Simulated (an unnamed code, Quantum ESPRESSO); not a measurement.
# Gate doping of Mo2COS MXene, 1 layer, part 3 of 8

How rigid are the bands of Mo2COS MXene, 1 layer under field-effect doping?

Quantum ESPRESSO 7.5; plane-wave DFT, PBEsol, GBRV ultrasoft pseudopotentials; geometry by the unnamed code with PAW datasets.

So far. Step 3 (SCF with pw.x: neutral sheet, no gate): By band count these two levels touch or overlap: there is no gap, and they are no band edges. Step 3 (SCF with pw.x: neutral sheet, no gate): The run needed 26 iterations to bring the estimated error under 1e-07 Ry.

## 6. Band structure: neutral sheet, no gate

A bands run reads the converged density and follows the path given under K_POINTS.

File g0.bands.in:

```
&control
  prefix = 'g0.bands'
  outdir = './out'
  pseudo_dir = './pseudo'
  calculation = 'bands'
  tefield = .true.
  dipfield = .true.
/
&system
  ibrav = 0
  nat = 5
  ntyp = 4
  ecutwfc = 40
  ecutrho = 200
  occupations = 'smearing'
  smearing = 'fd'
  degauss = 0.004
  edir = 3
  emaxpos = 0.201617
  eopreg = 0.01
  eamp = 0.0
  nbnd = 28
/
&electrons
  conv_thr = 1e-07
  mixing_beta = 0.4
  electron_maxstep = 120
  mixing_mode = 'local-TF'
/
ATOMIC_SPECIES
  S   32.0600  s_pbesol_v1.4.uspp.F.UPF
  Mo  95.9500  mo_pbesol_v1.uspp.F.UPF
  C   12.0110  c_pbesol_v1.2.uspp.F.UPF
  O   15.9990  o_pbesol_v1.2.uspp.F.UPF
CELL_PARAMETERS angstrom
  3.16399750525265 0.00000000000000 -0.00000000000000
  -1.58199875262633 2.74010221705939 -0.00000000000000
  -0.00000000000000 -0.00000000000000 27.15135794280000
ATOMIC_POSITIONS crystal
  S   0.333333333333 0.666666666667 0.409596822857
  Mo  0.666666666667 0.333333333333 0.470709753164
  C   0.000000000000 0.000000000000 0.511392225124
  Mo  0.333333333333 0.666666666667 0.551645121697
  O   0.666666666667 0.333333333333 0.591589060558
K_POINTS crystal_b
4
  0.0000000000 0.0000000000 0.0000000000 14
  0.5000000000 0.0000000000 0.0000000000 14
  0.3333333333 0.3333333333 0.0000000000 14
  0.0000000000 0.0000000000 0.0000000000 1
```

Launch:

```
cp -r out/g0.save out/g0.bands.save
cp out/g0.xml out/g0.bands.xml
OMP_NUM_THREADS=1 mpirun -n 4 pw.x -nk 4 -in g0.bands.in > g0.bands.out
```

What it wrote:

```text
[banner, memory and clock lines left out]
Program PWSCF v.7.5 starts

          URL

     Presently no symmetry can be used with electric field

     Atomic positions and unit cell read from directory:
     ./out/g0.bands.save/

     G-vector sticks info

     bravais-lattice index     =            0
     lattice parameter (alat)  =       5.9791  a.u.
     unit-cell volume          =    1588.5140 (a.u.)^3
     number of atoms/cell      =            5
     number of atomic types    =            4
     number of electrons       =        44.00
     number of Kohn-Sham states=           28
     kinetic-energy cutoff     =      40.0000  Ry
     charge density cutoff     =     200.0000  Ry
     Exchange-correlation= SLA  PW   PSX  PSC
                           (   1   4  10   8   0   0   0)

     celldm(1)=   5.979089  celldm(2)=   0.000000  celldm(3)=   0.000000
     celldm(4)=   0.000000  celldm(5)=   0.000000  celldm(6)=   0.000000

     crystal axes: (cart. coord. in units of alat)
               a(1) = (   1.000000   0.000000  -0.000000 )
               a(2) = (  -0.500000   0.866025  -0.000000 )
               a(3) = (  -0.000000  -0.000000   8.581346 )

     reciprocal axes: (cart. coord. in units 2 pi/alat)
               b(1) = (  1.000000  0.577350  0.000000 )
               b(2) = (  0.000000  1.154701  0.000000 )
               b(3) = (  0.000000  0.000000  0.116532 )

     PseudoPot. # 1 for S  read from file:
     ./pseudo/s_pbesol_v1.4.uspp.F.UPF
     Pseudo is Ultrasoft + core correction, Zval =  6.0
     Generated by new atomic code, or converted to UPF format
     Using radial grid of  907 points,  6 beta functions with:
                l(1) =   0
                l(2) =   0
                l(3) =   1
                l(4) =   1
                l(5) =   2
                l(6) =   2
     Q(r) pseudized with  8 coefficients,  rinner =    1.300   1.300   1.300
                                                       1.300   1.300

     PseudoPot. # 2 for Mo read from file:
     ./pseudo/mo_pbesol_v1.uspp.F.UPF
     Pseudo is Ultrasoft + core correction, Zval = 14.0
     Generated by new atomic code, or converted to UPF format
     Using radial grid of  889 points,  6 beta functions with:
                l(1) =   0
                l(2) =   0
                l(3) =   1
                l(4) =   1
                l(5) =   2
                l(6) =   2
     Q(r) pseudized with  6 coefficients,  rinner =    1.000   1.000   1.000
                                                       1.000   1.000

     PseudoPot. # 3 for C  read from file:
     ./pseudo/c_pbesol_v1.2.uspp.F.UPF
     Pseudo is Ultrasoft + core correction, Zval =  4.0
     Generated by new atomic code, or converted to UPF format
     Using radial grid of  721 points,  4 beta functions with:
                l(1) =   0
                l(2) =   0
                l(3) =   1
                l(4) =   1
     Q(r) pseudized with  8 coefficients,  rinner =    1.100   1.100   1.100

     PseudoPot. # 4 for O  read from file:
     ./pseudo/o_pbesol_v1.2.uspp.F.UPF
     Pseudo is Ultrasoft + core correction, Zval =  6.0
     Generated by new atomic code, or converted to UPF format
     Using radial grid of  737 points,  5 beta functions with:
                l(1) =   0
                l(2) =   0
                l(3) =   1
                l(4) =   1
                l(5) =   2
     Q(r) pseudized with  8 coefficients,  rinner =    0.900   0.900   0.900
                                                       0.900   0.900

     atomic species   valence    mass     pseudopotential
     S                 6.00    32.06000     S ( 1.00)
     Mo               14.00    95.95000     Mo( 1.00)
     C                 4.00    12.01100     C ( 1.00)
     O                 6.00    15.99900     O ( 1.00)

     No symmetry found

   Cartesian axes

     site n.     atom                  positions (alat units)
         1        S      tau(   1) = (  -0.0000000   0.5773503   3.5148921  )
         2        Mo     tau(   2) = (   0.5000000   0.2886751   4.0393233  )
         3        C      tau(   3) = (   0.0000000   0.0000000   4.3884337  )
         4        Mo     tau(   4) = (  -0.0000000   0.5773503   4.7338578  )
         5        O      tau(   5) = (   0.5000000   0.2886751   5.0766305  )

     number of k points=    43  Fermi-Dirac smearing, width (Ry)=  0.0040
                       cart. coord. in units 2pi/alat
        k(    1) = (   0.0000000   0.0000000   0.0000000), wk =   0.0465116
        k(    2) = (   0.0357143   0.0206197   0.0000000), wk =   0.0465116
        k(    3) = (   0.0714286   0.0412393   0.0000000), wk =   0.0465116
        k(    4) = (   0.1071429   0.0618590   0.0000000), wk =   0.0465116
        k(    5) = (   0.1428571   0.0824786   0.0000000), wk =   0.0465116
        k(    6) = (   0.1785714   0.1030983   0.0000000), wk =   0.0465116
        k(    7) = (   0.2142857   0.1237179   0.0000000), wk =   0.0465116
        k(    8) = (   0.2500000   0.1443376   0.0000000), wk =   0.0465116
        k(    9) = (   0.2857143   0.1649572   0.0000000), wk =   0.0465116
        k(   10) = (   0.3214286   0.1855769   0.0000000), wk =   0.0465116
        k(   11) = (   0.3571429   0.2061965   0.0000000), wk =   0.0465116
        k(   12) = (   0.3928571   0.2268162   0.0000000), wk =   0.0465116
        k(   13) = (   0.4285714   0.2474358   0.0000000), wk =   0.0465116
        k(   14) = (   0.4642857   0.2680555   0.0000000), wk =   0.0465116
        k(   15) = (   0.5000000   0.2886751   0.0000000), wk =   0.0465116
        k(   16) = (   0.4880952   0.3092948   0.0000000), wk =   0.0465116
        k(   17) = (   0.4761905   0.3299144   0.0000000), wk =   0.0465116
        k(   18) = (   0.4642857   0.3505341   0.0000000), wk =   0.0465116
        k(   19) = (   0.4523810   0.3711537   0.0000000), wk =   0.0465116
        k(   20) = (   0.4404762   0.3917734   0.0000000), wk =   0.0465116
        k(   21) = (   0.4285714   0.4123930   0.0000000), wk =   0.0465116
        k(   22) = (   0.4166667   0.4330127   0.0000000), wk =   0.0465116
        k(   23) = (   0.4047619   0.4536324   0.0000000), wk =   0.0465116
        k(   24) = (   0.3928571   0.4742520   0.0000000), wk =   0.0465116
        k(   25) = (   0.3809524   0.4948717   0.0000000), wk =   0.0465116
        k(   26) = (   0.3690476   0.5154913   0.0000000), wk =   0.0465116
        k(   27) = (   0.3571429   0.5361110   0.0000000), wk =   0.0465116
        k(   28) = (   0.3452381   0.5567306   0.0000000), wk =   0.0465116
        k(   29) = (   0.3333333   0.5773503   0.0000000), wk =   0.0465116
[...]
-18.7475 -13.2361 -12.2320  -8.0448  -6.6028  -6.1171  -5.5632  -5.4976
    -4.9859  -4.6084  -3.4148  -3.2817  -2.0784  -0.3216  -0.1441   0.7292
     0.9303   1.4662   2.1390   3.8754

          k = 0.4405 0.3918 0.0000 (  6830 PWs)   bands (ev):

   -62.7470 -62.3180 -37.1684 -37.0265 -36.8522 -36.5901 -36.4223 -36.4029
   -18.7417 -13.2010 -12.2518  -7.9621  -6.6265  -6.0525  -5.6013  -5.4991
    -4.9697  -4.6273  -3.5376  -3.4008  -1.9984  -0.3602  -0.1794   0.7313
     0.9474   1.5397   2.1346   3.9166

          k = 0.4286 0.4124 0.0000 (  6836 PWs)   bands (ev):

   -62.7464 -62.3175 -37.1596 -37.0229 -36.8703 -36.5859 -36.4237 -36.4120
   -18.7354 -13.1601 -12.2747  -7.8638  -6.6411  -6.0036  -5.6610  -5.4826
    -4.9490  -4.6334  -3.7295  -3.4718  -1.9175  -0.4074  -0.2245   0.7230
     0.9692   1.5968   2.1799   3.9494

          k = 0.4167 0.4330 0.0000 (  6830 PWs)   bands (ev):

   -62.7457 -62.3171 -37.1494 -37.0192 -36.8902 -36.5814 -36.4305 -36.4167
   -18.7287 -13.1148 -12.3000  -7.7521  -6.6480  -5.9797  -5.7314  -5.4495
    -4.9235  -4.6263  -3.9230  -3.5555  -1.8314  -0.4656  -0.2755   0.7057
     0.9972   1.6174   2.2898   3.9578

          k = 0.4048 0.4536 0.0000 (  6840 PWs)   bands (ev):

   -62.7451 -62.3166 -37.1379 -37.0154 -36.9114 -36.5766 -36.4415 -36.4178
   -18.7222 -13.0666 -12.3266  -7.6292  -6.6496  -5.9883  -5.8034  -5.3996
    -4.8919  -4.6095  -4.1024  -3.6576  -1.7377  -0.5362  -0.3283   0.6843
     1.0298   1.6066   2.4516   3.9227

          k = 0.3929 0.4743 0.0000 (  6838 PWs)   bands (ev):

   -62.7444 -62.3161 -37.1254 -37.0118 -36.9330 -36.5719 -36.4530 -36.4183
   -18.7160 -13.0177 -12.3533  -7.4983  -6.6495  -6.0295  -5.8694  -5.3372
    -4.8522  -4.5910  -4.2562  -3.7757  -1.6357  -0.6183  -0.3811   0.6638
     1.0643   1.5790   2.6412   3.8465

          k = 0.3810 0.4949 0.0000 (  6852 PWs)   bands (ev):

   -62.7438 -62.3156 -37.1120 -37.0087 -36.9545 -36.5675 -36.4638 -36.4188
   -18.7105 -12.9706 -12.3786  -7.3634  -6.6530  -6.0922  -5.9273  -5.2704
    -4.8020  -4.5848  -4.3688  -3.9051  -1.5261  -0.7080  -0.4341   0.6482
     1.0986   1.5449   2.8389   3.7522

          k = 0.3690 0.5155 0.0000 (  6864 PWs)   bands (ev):

   -62.7432 -62.3152 -37.0981 -37.0066 -36.9748 -36.5638 -36.4730 -36.4194
   -18.7060 -12.9285 -12.4006  -7.2298  -6.6672  -6.1590  -5.9779  -5.2090
    -4.7416  -4.6055  -4.4226  -4.0403  -1.4110  -0.8007  -0.4868   0.6387
     1.1306   1.5101   3.0286   3.6574

          k = 0.3571 0.5361 0.0000 (  6878 PWs)   bands (ev):

   -62.7428 -62.3149 -37.0843 -37.0077 -36.9909 -36.5610 -36.4800 -36.4199
   -18.7026 -12.8950 -12.4173  -7.1051  -6.6990  -6.2138  -6.0185  -5.1619
    -4.6941  -4.6135  -4.4336  -4.1751  -1.2951  -0.8916  -0.5362   0.6345
     1.1582   1.4788   3.1951   3.5714

          k = 0.3452 0.5567 0.0000 (  6870 PWs)   bands (ev):

   -62.7425 -62.3147 -37.0724 -37.0160 -36.9967 -36.5595 -36.4841 -36.4204
   -18.7005 -12.8736 -12.4271  -7.0027  -6.7457  -6.2466  -6.0448  -5.1345
    -4.6999  -4.5417  -4.4340  -4.3019  -1.1891  -0.9737  -0.5755   0.6334
     1.1783   1.4560   3.3213   3.5015

          k = 0.3333 0.5774 0.0000 (  6876 PWs)   bands (ev):

   -62.7424 -62.3146 -37.0671 -37.0215 -36.9973 -36.5590 -36.4854 -36.4206
   -18.6998 -12.8663 -12.4300  -6.9565  -6.7745  -6.2566  -6.0536  -5.1262
    -4.7053  -4.4652  -4.4410  -4.3852  -1.1329  -1.0184  -0.5922   0.6332
     1.1860   1.4473   3.3741   3.4694

          k = 0.3095 0.5361 0.0000 (  6876 PWs)   bands (ev):

   -62.7429 -62.3150 -37.0814 -37.0076 -36.9930 -36.5598 -36.4812 -36.4196
   -18.7027 -12.8926 -12.4255  -7.0663  -6.7115  -6.2295  -6.0279  -5.1510
    -4.6987  -4.6165  -4.4289  -4.1850  -1.2434  -0.9766  -0.5089   0.6365
     1.1562   1.4792   3.2889   3.4662

          k = 0.2857 0.4949 0.0000 (  6854 PWs)   bands (ev):

   -62.7443 -62.3160 -37.0981 -37.0061 -36.9649 -36.5598 -36.4709 -36.4161
   -18.7114 -12.9605 -12.4329  -7.1870  -6.6570  -6.1782  -5.9994  -5.2198
    -4.7845  -4.6168  -4.3854  -3.9411  -1.3723  -1.0150  -0.3283   0.6623
     1.0937   1.5365   3.0896   3.4325

          k = 0.2619 0.4536 0.0000 (  6832 PWs)   bands (ev):

   -62.7469 -62.3179 -37.1046 -37.0099 -36.9303 -36.5571 -36.4572 -36.4101
   -18.7257 -13.0604 -12.4704  -7.2320  -6.6135  -6.1270  -6.0151  -5.3605
    -4.8530  -4.5283  -4.2827  -3.7132  -1.4743  -1.1273  -0.1420   0.7166
     1.0347   1.5632   2.7531   3.4649

          k = 0.2381 0.4124 0.0000 (  6816 PWs)   bands (ev):

   -62.7506 -62.3206 -37.0996 -37.0135 -36.8952 -36.5508 -36.4412 -36.4019
   -18.7457 -13.1942 -12.5328  -7.1970  -6.5716  -6.1066  -6.0214  -5.5808
    -4.8538  -4.4296  -4.1124  -3.5141  -1.5468  -1.3017   0.0236   0.7780
     0.9924   1.5293   2.3511   3.5384

          k = 0.2143 0.3712 0.0000 (  6788 PWs)   bands (ev):

   -62.7553 -62.3241 -37.0857 -37.0139 -36.8607 -36.5397 -36.4250 -36.3917
   -18.7716 -13.3664 -12.6003  -7.1102  -6.5544  -6.1398  -5.9804  -5.7721
    -4.8404  -4.3266  -3.8953  -3.3441  -1.6465  -1.4525   0.1341   0.8197
     0.9821   1.4273   1.9475   3.5901

          k = 0.1905 0.3299 0.0000 (  6792 PWs)   bands (ev):

   -62.7609 -62.3282 -37.0727 -37.0029 -36.8272 -36.5227 -36.4110 -36.3790
   -18.8038 -13.5738 -12.6552  -7.0179  -6.6087  -6.2466  -6.0004  -5.6895
    -4.8227  -4.2301  -3.6523  -3.1953  -1.8426  -1.4849   0.1709   0.7916
     1.0127   1.2692   1.6209   3.5229

          k = 0.1667 0.2887 0.0000 (  6776 PWs)   bands (ev):

   -62.7670 -62.3327 -37.0719 -36.9713 -36.7955 -36.4995 -36.4011 -36.3637
   -18.8423 -13.8029 -12.6903  -6.9745  -6.7587  -6.3864  -5.9452  -5.4572
    -4.7593  -4.1516  -3.4245  -3.0454  -2.0418  -1.4734   0.1425   0.7126
     0.8732   1.2055   1.4500   3.2752

          k = 0.1429 0.2474 0.0000 (  6738 PWs)   bands (ev):

   -62.7734 -62.3374 -37.0806 -36.9248 -36.7667 -36.4715 -36.3940 -36.3476
   -18.8866 -14.0358 -12.7061  -7.0882  -6.8765  -6.4866  -5.8349  -5.2041
    -4.5766  -4.1043  -3.2824  -2.8595  -2.1900  -1.4400   0.0525   0.4769
     0.7903   1.1228   1.4600   2.8971

          k = 0.1190 0.2062 0.0000 (  6756 PWs)   bands (ev):

   -62.7798 -62.3421 -37.0931 -36.8714 -36.7419 -36.4430 -36.3862 -36.3327
   -18.9347 -14.2567 -12.7067  -7.3197  -6.9247  -6.5871  -5.6668  -4.9871
    -4.2511  -4.1086  -3.2248  -2.6828  -2.2493  -1.3701  -0.1183   0.2716
     0.6734   1.0851   1.5280   2.4677

          k = 0.0952 0.1650 0.0000 (  6752 PWs)   bands (ev):

   -62.7856 -62.3464 -37.1065 -36.8171 -36.7218 -36.4236 -36.3705 -36.3202
   -18.9834 -14.4526 -12.6972  -7.5454  -6.9660  -6.7027  -5.4360  -4.8065
    -4.1989  -3.8287  -3.1943  -2.5986  -2.1928  -1.2630  -0.3448   0.1503
     0.4693   1.1418   1.5917   2.0499

          k = 0.0714 0.1237 0.0000 (  6728 PWs)   bands (ev):

   -62.7906 -62.3501 -37.1188 -36.7667 -36.7065 -36.4181 -36.3456 -36.3105
   -19.0285 -14.6141 -12.6830  -7.7364  -6.9922  -6.8174  -5.1596  -4.6706
    -4.3274  -3.4181  -3.1376  -2.6263  -2.0317  -1.1669  -0.5681   0.0557
     0.2468   1.2559   1.6347   1.6951

          k = 0.0476 0.0825 0.0000 (  6684 PWs)   bands (ev):

   -62.7944 -62.3529 -37.1285 -36.7252 -36.6959 -36.4194 -36.3212 -36.3038
   -19.0652 -14.7341 -12.6690  -7.8804  -6.9999  -6.9115  -4.8768  -4.5976
    -4.4574  -3.0774  -3.0331  -2.7269  -1.8005  -1.1453  -0.7759  -0.0226
     0.0559   1.3377   1.4959   1.6570

          k = 0.0238 0.0412 0.0000 (  6674 PWs)   bands (ev):

   -62.7967 -62.3547 -37.1348 -36.6975 -36.6898 -36.4223 -36.3045 -36.2999
   -19.0893 -14.8080 -12.6591  -7.9697  -6.9963  -6.9723  -4.6880  -4.5729
    -4.5075  -2.9589  -2.8562  -2.8072  -1.5264  -1.1993  -0.9886  -0.0737
    -0.0614   1.2064   1.5998   1.6595

          k = 0.0000 0.0000 0.0000 (  6703 PWs)   bands (ev):

   -62.7976 -62.3553 -37.1370 -36.6877 -36.6877 -36.4237 -36.2986 -36.2986
   -19.0976 -14.8330 -12.6555  -7.9999  -6.9932  -6.9932  -4.6862  -4.5083
    -4.5083  -2.9736  -2.7898  -2.7898  -1.2457  -1.2380  -1.2380  -0.0938
    -0.0938   1.1482   1.6582   1.6582

     XML data file, pseudopotentials, collected wavefunctions

[key lines of the parts left out:]
Dipole field         -0.0007 Ry au,
```

Numbers from this step:

* valence top, on the run's zero: -0.2466 eV
* conduction bottom, on the run's zero: -1.238 eV

Band numbers count within the set of bands kept for display. The electronic bands at the labelled points (eV, zero at the Fermi level; # counts the bands kept):

| point | #8 | #9 | #10 | #11 | #12 | #13 | #14 | #15 |
| --- | --- | --- | --- | --- | --- | --- | --- | --- |
| Γ | -2.34 | -2.34 | -0.80 | -0.79 | -0.79 | 0.36 | 0.36 | 1.60 |
| halfway | -2.51 | -2.41 | -2.20 | -0.54 | 0.19 | 0.81 | 1.46 | 1.54 |
| M | -2.92 | -2.24 | -1.95 | 0.20 | 0.35 | 1.15 | 1.33 | 1.78 |
| halfway | -3.47 | -3.11 | -1.38 | -0.02 | 0.17 | 1.16 | 1.45 | 2.07 |
| K | -3.99 | -3.94 | -0.68 | -0.57 | -0.14 | 1.08 | 1.64 | 1.90 |
| halfway | -2.97 | -2.60 | -1.59 | -1.02 | 0.59 | 1.16 | 1.32 | 1.66 |
| Γ | -2.34 | -2.34 | -0.80 | -0.79 | -0.79 | 0.36 | 0.36 | 1.60 |

By band count these two levels touch or overlap: there is no gap, and they are no band edges.

[end of part 3 of 8]

[Logs are printed without paths, hosts, clocks, repeated set-up lines and the standing remarks that a program may print on its own settings, such as how far it seeks lower states.]

[Hosts, paths, dates, database ids (printed as entryN), source tags and the programs' standing remarks are cut or masked in the printed files.]

[Maps of the electrostatic potential energy from the unnamed code leave out the sawtooth potential of an applied field or a dipole correction, so their vacuum need not be flat; planar profiles and work functions include it.]
